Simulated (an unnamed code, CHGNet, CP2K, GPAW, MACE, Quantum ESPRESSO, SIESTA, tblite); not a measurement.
# Running random packing of Na45P55 (at. %) (65 atoms) with CP2K, part 2 of 2

Aim: run random packing of Na45P55 (at. %) (65 atoms) in CP2K and see how near its forces come to a plane-wave reference.

Program: CP2K 2026.2; the method stands at each step. Banners, paths, timers and routine set-up lines are dropped from the logs unmarked, and long logs keep their key lines alone; longer cuts are marked.

So far. Step 3 (PBE, DZVP-MOLOPT-SR, 420/50 Ry, diagonalisation): Against the first run (14 %), the force difference from the reference is 54 %: the grid matters here.

**4. PBE, DZVP-MOLOPT-SR, 600/50 Ry, diagonalisation**

Method: Kohn-Sham DFT, PBE, GTH-PBE pseudopotentials, Gaussian and plane waves, DZVP-MOLOPT-SR-GTH, diagonalisation.

Input file input.inp:

```
&GLOBAL
  PROJECT cell
  RUN_TYPE ENERGY_FORCE
  PRINT_LEVEL LOW
&END GLOBAL
&FORCE_EVAL
  METHOD QS
  STRESS_TENSOR ANALYTICAL
  &DFT
    BASIS_SET_FILE_NAME BASIS_MOLOPT
    POTENTIAL_FILE_NAME GTH_POTENTIALS
    &MGRID
      CUTOFF 600
      REL_CUTOFF 50
      NGRIDS 5
    &END MGRID
    &QS
      EPS_DEFAULT 1.0E-12
    &END QS
    &SCF
      SCF_GUESS ATOMIC
      EPS_SCF 5.0E-06
      MAX_SCF 200
      ADDED_MOS 38
      &DIAGONALIZATION
        ALGORITHM STANDARD
      &END DIAGONALIZATION
      &SMEAR ON
        METHOD FERMI_DIRAC
        ELECTRONIC_TEMPERATURE [K] 580
      &END SMEAR
      &MIXING
        METHOD BROYDEN_MIXING
        ALPHA 0.15
        NBROYDEN 12
      &END MIXING
      &PRINT
        &RESTART OFF
        &END RESTART
      &END PRINT
    &END SCF
    &XC
      &XC_FUNCTIONAL PBE
      &END XC_FUNCTIONAL
    &END XC
    &PRINT
      &MULLIKEN ON
      &END MULLIKEN
      &HIRSHFELD ON
        SHAPE_FUNCTION DENSITY
      &END HIRSHFELD
      &MO ON
        EIGENVALUES T
        OCCUPATION_NUMBERS T
        MO_INDEX_RANGE 210 233
        &EACH
          QS_SCF 0
        &END EACH
        ADD_LAST NUMERIC
      &END MO
    &END PRINT
  &END DFT
  &SUBSYS
    &CELL
      A 11.11950 0.00000 0.00000
      B 0.00000 11.11950 0.00000
      C 0.00000 0.00000 11.11950
    &END CELL
    &COORD
[... 65 atom lines left out: the same atoms as in the first run ...]
    &END COORD
    &KIND Na
      BASIS_SET DZVP-MOLOPT-SR-GTH-q9
      POTENTIAL GTH-PBE-q9
    &END KIND
    &KIND P
      BASIS_SET DZVP-MOLOPT-SR-GTH-q5
      POTENTIAL GTH-PBE-q5
    &END KIND
  &END SUBSYS
  &PRINT
    &FORCES ON
    &END FORCES
    &STRESS_TENSOR ON
    &END STRESS_TENSOR
  &END PRINT
&END FORCE_EVAL
```

Launch:

```sh
$ OMP_NUM_THREADS=2 cp2k.psmp -i input.inp > output.txt
```

Numbers of over 12 decimals in the logs are rounded to 6 here.

Output:

```text
CP2K| version string:                                       CP2K version 2026.2
 CP2K| Input file name                                                 input.inp
 GLOBAL| Basis set file name                                        BASIS_MOLOPT
 GLOBAL| Potential file name                                      GTH_POTENTIALS
 GLOBAL| Run type                                                   ENERGY_FORCE
 GLOBAL| Total number of message passing processes                             1
 GLOBAL| Number of threads for this process                                    2
 TOTAL NUMBERS AND MAXIMUM NUMBERS
  Total number of            - Atomic kinds:                                   2
                             - Atoms:                                         65
[... lines left out ...]
                        Smear method:                                FERMI_DIRAC
[... lines left out ...]
 Number of electrons:                                                        441
[... lines left out ...]
  Step     Update method    Convergence         Total energy    Change
[... lines left out ...]
  *** SCF run converged in    20 steps ***
[... lines left out ...]
  Fermi energy:                                                 0.161470
  Total energy:                                             -1622.934473
  Total energy (extrapolated to T->0):                      -1622.927049
[... lines left out ...]
 MO| E(Fermi):            0.161470 a.u.          4.393826 eV
[... lines left out ...]
 !-----------------------------------------------------------------------------!
 !-----------------------------------------------------------------------------!
                           Hirshfeld Charges
  #Atom  Element  Kind  Ref Charge     Population                    Net charge
      1       Na     1       9.000          8.885                         0.115
      2       Na     1       9.000          8.878                         0.122
      3       Na     1       9.000          8.900                         0.100
[...]
64       P      2       5.000          5.084                        -0.084
     65       P      2       5.000          5.039                        -0.039
  Total Charge                                                           -0.000
 !-----------------------------------------------------------------------------!
 ENERGY| Total FORCE_EVAL ( QS ) energy [hartree]          -1622.934366
 FORCES| Atomic forces [hartree/bohr]
 FORCES|   Atom     x               y               z               |f|
 FORCES|      1  3.33787762E-03 -9.29650854E-03  2.47042685E-02   2.66057772E-02
 FORCES|      2  1.16470548E-02 -1.86967375E-02  2.03058166E-03   2.21211469E-02
 FORCES|      3  2.43030339E-02  1.44623832E-02 -2.27513766E-03   2.83720678E-02
[...]
FORCES|     64 -1.04180228E-02 -1.97013254E-03  2.28134089E-02   2.51568728E-02
 FORCES|     65 -2.10031168E-02  7.61004033E-03 -4.17378882E-03   2.27258475E-02
 FORCES| Sum     8.44255152E-02  7.63068619E-02 -5.79193637E-02
 FORCES| Total atomic force                                       1.27691258E-01
 STRESS| Analytical stress tensor [bar]
 STRESS|                        x                   y                   z
 STRESS|      x        3.26623784977E+04   5.63995097257E+03  -3.40057695931E+03
 STRESS|      y        5.63995097257E+03   4.25389896913E+04  -5.84870753843E+03
 STRESS|      z       -3.40057695931E+03  -5.84870753843E+03   3.19354887983E+04
 STRESS| 1/3 Trace                                             3.57122856625E+04
```

Against the reference:

- r.m.s. force component: 0.8839 eV/Å
- r.m.s. difference of force components: 337.6 meV/Å
- longest difference of force vectors: 1303 meV/Å
- force difference over r.m.s. force: 43.02 %
- slope of forces against the reference's: 1.042
- correlation of force components: 0.9254
- pressure: 3.571 GPa
- pressure difference: 0.4189 GPa
- energy less the same-level run's: -8.128 meV/atom
- r.m.s. force difference from the same-level run: 342.6 meV/Å

This is a coarse setting, run to see what it loses.

Against the first run (14 %), the force difference from the reference is 43 %: the grid matters here.

The difference per atom is largest on Na (0.83 eV/Å on average, against 0.061 on P). The forces add up to 6.6 eV/Å instead of zero, usually a sign of too coarse a grid.

**5. PBE, DZVP-MOLOPT-SR, 1200/20 Ry, diagonalisation**

Method: Kohn-Sham DFT, PBE, GTH-PBE pseudopotentials, Gaussian and plane waves, DZVP-MOLOPT-SR-GTH, diagonalisation.

input.inp, as its differences from that of step 4:

```diff
@@ -12,4 +12,4 @@
     &MGRID
-      CUTOFF 600
-      REL_CUTOFF 50
+      CUTOFF 1200
+      REL_CUTOFF 20
       NGRIDS 5
@@ -69,2 +69,3 @@
     &COORD
+      SCALED
 [... 65 atom lines left out: the same atoms as in the first run ...]
```

Launch:

```sh
$ OMP_NUM_THREADS=1 cp2k.psmp -i input.inp > output.txt
```

Output:

```text
CP2K| version string:                                       CP2K version 2026.2
 CP2K| Input file name                                                 input.inp
 GLOBAL| Basis set file name                                        BASIS_MOLOPT
 GLOBAL| Potential file name                                      GTH_POTENTIALS
[... lines left out ...]
 Number of electrons:                                                        441
[... lines left out ...]
  Step     Update method    Convergence         Total energy    Change
[... lines left out ...]
  *** SCF run converged in    20 steps ***
[... lines left out ...]
  Fermi energy:                                                 0.161529
  Total energy:                                             -1623.045877
  Total energy (extrapolated to T->0):                      -1623.038443
[... lines left out ...]
 MO| E(Fermi):            0.161529 a.u.          4.395429 eV
[... lines left out ...]
 ENERGY| Total FORCE_EVAL ( QS ) energy [hartree]          -1623.045772
[... lines left out ...]
 FORCES|      1  1.05238911E-02  9.72378022E-03  2.11063035E-02   2.55103946E-02
 FORCES|      2 -3.92816855E-03 -2.66965832E-02  9.02338431E-03   2.84527596E-02
 FORCES|      3  2.08936515E-02  1.88876876E-02 -1.64837393E-02   3.26343849E-02
[...]
FORCES|     64 -1.08237527E-02 -1.85326607E-03  2.22721263E-02   2.48321530E-02
 FORCES|     65 -2.03860199E-02  8.07698201E-03 -4.61149703E-03   2.24074396E-02
 FORCES| Sum     1.70478371E-02 -9.20469344E-03 -1.01841887E-01
 FORCES| Total atomic force                                       1.03668342E-01
 STRESS| Analytical stress tensor [bar]
 STRESS|                        x                   y                   z
 STRESS|      x        5.32120810792E+04   5.68962492116E+03  -3.35181170138E+03
 STRESS|      y        5.68962492116E+03   5.87868087508E+04  -5.87706896052E+03
 STRESS|      z       -3.35181170138E+03  -5.87706896052E+03   5.18351918103E+04
 STRESS| 1/3 Trace                                             5.46113605468E+04
```

Numbers from this run, and their distance from the reference:

```yaml
r_m_s_force_component: 0.8871 eV/Å
r_m_s_difference_of_force_components: 425.4 meV/Å
longest_difference_of_force_vectors: 1802 meV/Å
force_difference_over_r_m_s_force: 54.21 %
slope_of_forces_against_the_reference_s: 0.992
correlation_of_force_components: 0.8779
pressure: 5.461 GPa
pressure_difference: 2.309 GPa
energy_less_the_same_level_run_s: -54.77 meV/atom
r_m_s_force_difference_from_the_same_level_run: 417.7 meV/Å
```

This is a coarse setting, run to see what it loses.

Against the first run (14 %), the force difference from the reference is 54 %: the grid matters here.

The difference per atom is largest on Na (1.0 eV/Å on average, against 0.072 on P). The forces add up to 5.3 eV/Å instead of zero, usually a sign of too coarse a grid.

**6. Side by side**

Differences are against the plane-wave reference, forces as r.m.s. over components; share is that over the reference's r.m.s. force, slope the least-squares factor from reference forces to these. Total energies of different programs have different zeros and aren't compared.

| run | Δ force, r.m.s. (meV/Å) | share (%) | slope | Δ pressure (GPa) |
| --- | --- | --- | --- | --- |
| reference | - | - | - | - |
| CP2K PBE, DZVP-MOLOPT-SR, 1200/50 Ry, diagonalisation | 108 | 13.7 | 1.008 | 0.231 |
| CP2K PBE, DZVP-MOLOPT-SR, 420/50 Ry, diagonalisation (coarse) | 424 | 54.1 | 0.960 | 0.483 |
| CP2K PBE, DZVP-MOLOPT-SR, 600/50 Ry, diagonalisation (coarse) | 338 | 43.0 | 1.042 | 0.419 |
| CP2K PBE, DZVP-MOLOPT-SR, 1200/20 Ry, diagonalisation (coarse) | 425 | 54.2 | 0.992 | 2.31 |

Rows marked coarse were listed beforehand as settings not expected to be converged; some can still land near the reference.

Within one program, basis, potentials and functional, energies share a zero. Each run against its twin at the usual cutoff or grid and solver:

| run | twin | Δ energy (meV/atom) | Δ force, r.m.s. (meV/Å) |
| --- | --- | --- | --- |
| CP2K PBE, DZVP-MOLOPT-SR, 420/50 Ry, diagonalisation | DZVP-MOLOPT-SR, 1200/50 Ry, diagonalisation | -32.9 | 443 |
| CP2K PBE, DZVP-MOLOPT-SR, 600/50 Ry, diagonalisation | DZVP-MOLOPT-SR, 1200/50 Ry, diagonalisation | -8.13 | 343 |
| CP2K PBE, DZVP-MOLOPT-SR, 1200/20 Ry, diagonalisation | DZVP-MOLOPT-SR, 1200/50 Ry, diagonalisation | -54.8 | 418 |

Further runs of this program without a result: CP2K GFN1-xTB, diagonalisation (not converged).

**7. Outcome**

| Item | Value |
| --- | --- |
| nearest in forces | CP2K PBE, DZVP-MOLOPT-SR, 1200/50 Ry, diagonalisation, 14 % |

In words: The PBE run in local orbitals, coarse settings apart, differs by 14 % (CP2K PBE, DZVP-MOLOPT-SR, 1200/50 Ry, diagonalisation); basis, grid and potentials can all enter. Runs with settings chosen to be coarse differ by 43 % (CP2K PBE, DZVP-MOLOPT-SR, 600/50 Ry, diagonalisation) to 54 % (CP2K PBE, DZVP-MOLOPT-SR, 1200/20 Ry, diagonalisation), their programs' other errors included. In pressure, CP2K PBE, DZVP-MOLOPT-SR, 1200/20 Ry, diagonalisation misses by +2.3 GPa, at the same functional. The reference's pressure holds the uncorrected Pulay stress of its 45 Ry basis, so small pressure differences, and their order, may be the reference's own error. The electron count is odd in these runs, and they have no spin polarisation, so the unpaired electron is spread evenly over both spins. The reference's pressure of 3.2 GPa belongs to a cell and atoms that aren't relaxed at this level. The electronic-structure runs sample only Γ, in a cell whose shortest periodic width is 11 Å, which is coarse for a cell with partly filled levels.

[Also dropped from logs without a mark: logging warnings of Python, and SIESTA's first energy breakdown and zero terms.]

[Logs are printed without paths, hosts, clocks, repeated set-up lines and the standing remarks that a program may print on its own settings, such as how far it seeks lower states.]

[Hosts, paths, dates, database ids (printed as entryN), source tags and the programs' standing remarks are cut or masked in the printed files.]

[This study's Quantum ESPRESSO runs used version 7.5.]
